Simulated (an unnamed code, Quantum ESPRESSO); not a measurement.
**GaP (zinc blende): bulk modulus from a few volumes**

How stiff is zinc blende GaP under hydrostatic load? Each row scales the relaxed cell evenly and relaxes the atoms. The phase is followed to these pressures whether or not it stays the stable one.

Calculated with Quantum ESPRESSO 7.5, LDA, GBRV 1.5 ultrasoft potentials, cutoff 680 eV, Fermi–Dirac smearing 0.02 eV, k-mesh 9×9×9, no spin polarisation, no spin-orbit coupling.

Reference cell, relaxed at zero pressure with LDA (F-43m): a = 3.8112 Å, b = 3.8112 Å, c = 3.8112 Å, α = 60.00°, β = 60.00°, γ = 60.00°.

```
atom       x       y       z
  Ga  0.0000  0.0000  0.0000
   P  0.7500  0.7500  0.7500
```

```
V (Å³/atom)    V/V0  P (GPa)  E − E0 (meV/atom)
    18.3985  0.9400    6.444               23.6
    18.7900  0.9600    4.070               10.4
    19.1814  0.9800    1.914                2.7
    19.9644  1.0200   −1.703                1.6
    20.3558  1.0400   −3.246                7.3
```

V0 = 19.5729 Å³ an atom, where the residual pressure P0 is +0.014 GPa. **Question.** Fit the Birch–Murnaghan law and give the pressure and the energy at V = 20.7473 Å³ an atom, a row left out above.

With the Eulerian strain f = ½[(V0/V)^(2/3) − 1] and F = (P − P0)/[3f(1 + 2f)^(5/2)], the third-order law is the line F = B0 + (3/2) B0 (B′ − 4) f.

| f | F (GPa) |
| --- | --- |
| 0.02106 | 91.81 |
| 0.01379 | 91.57 |
| 0.00678 | 90.31 |
| −0.00656 | 90.20 |
| −0.01290 | 89.90 |

A straight line through the 5 rows: the means are 0.004434 for f and 90.758 for F, Σ(Δx)² = 0.0007908 and ΣΔxΔy = 0.04504, so the slope is 0.04504/0.0007908 = 56.96 and the intercept 90.758 − (56.96)(0.004434) = 90.505.

Hence B0 = 90.5 GPa and B′ = 4 + (57.0)/(1.5 × 90.5) = 4.42. For the withheld volume f = −0.01905, F = 89.42 GPa and P = −4.62 GPa, an extrapolation past the fitted rows. The run itself gives −4.60 GPa, so the estimate misses by 0.02 GPa; the fitted rows themselves lie up to 0.01 GPa off the law.

Integrating the same law gives E − E0 = (9/2) B0 V0 f²[1 + (B′ − 4) f] + P0(V0 − V), with 1 GPa Å³ = 6.2415 meV: 17.8 meV an atom. The run itself gives 16.5 meV, so the estimate misses by 1.3 meV; the fitted rows themselves lie up to 1.3 meV off the law.

The same fit over all rows at other levels or in other programs gives B0 = 88 GPa with r2SCAN (unnamed code), 85 GPa with PBEsol (Quantum ESPRESSO, PseudoDojo) and 85 GPa with PBEsol (unnamed code).

Measured cost of this study's runs, whether or not they are used above (GaP, 2 atoms, k-mesh 9×9×9), on shared hosts:

| program | run | level | cutoff | hardware | runs | wall time |
| --- | --- | --- | --- | --- | --- | --- |
| unnamed code | cell relaxation | r2SCAN | 600 eV | 4 threads of Arm Neoverse V1 | 1 | 7.1 s |
| unnamed code | relaxation of atoms and bands | r2SCAN | 600 eV | 4 threads of Arm Neoverse V1 | 7 | 6.1 to 8.5 s each |
| unnamed code | cell relaxation | PBEsol | 600 eV | 8 threads of Arm Neoverse V1 | 1 | 2.8 s |
| unnamed code | relaxation of atoms and bands | PBEsol | 600 eV | 8 threads of Arm Neoverse V1 | 7 | 1.9 to 2.4 s each |

[Logs are printed without paths, hosts, clocks, repeated set-up lines and the standing remarks that a program may print on its own settings, such as how far it seeks lower states.]
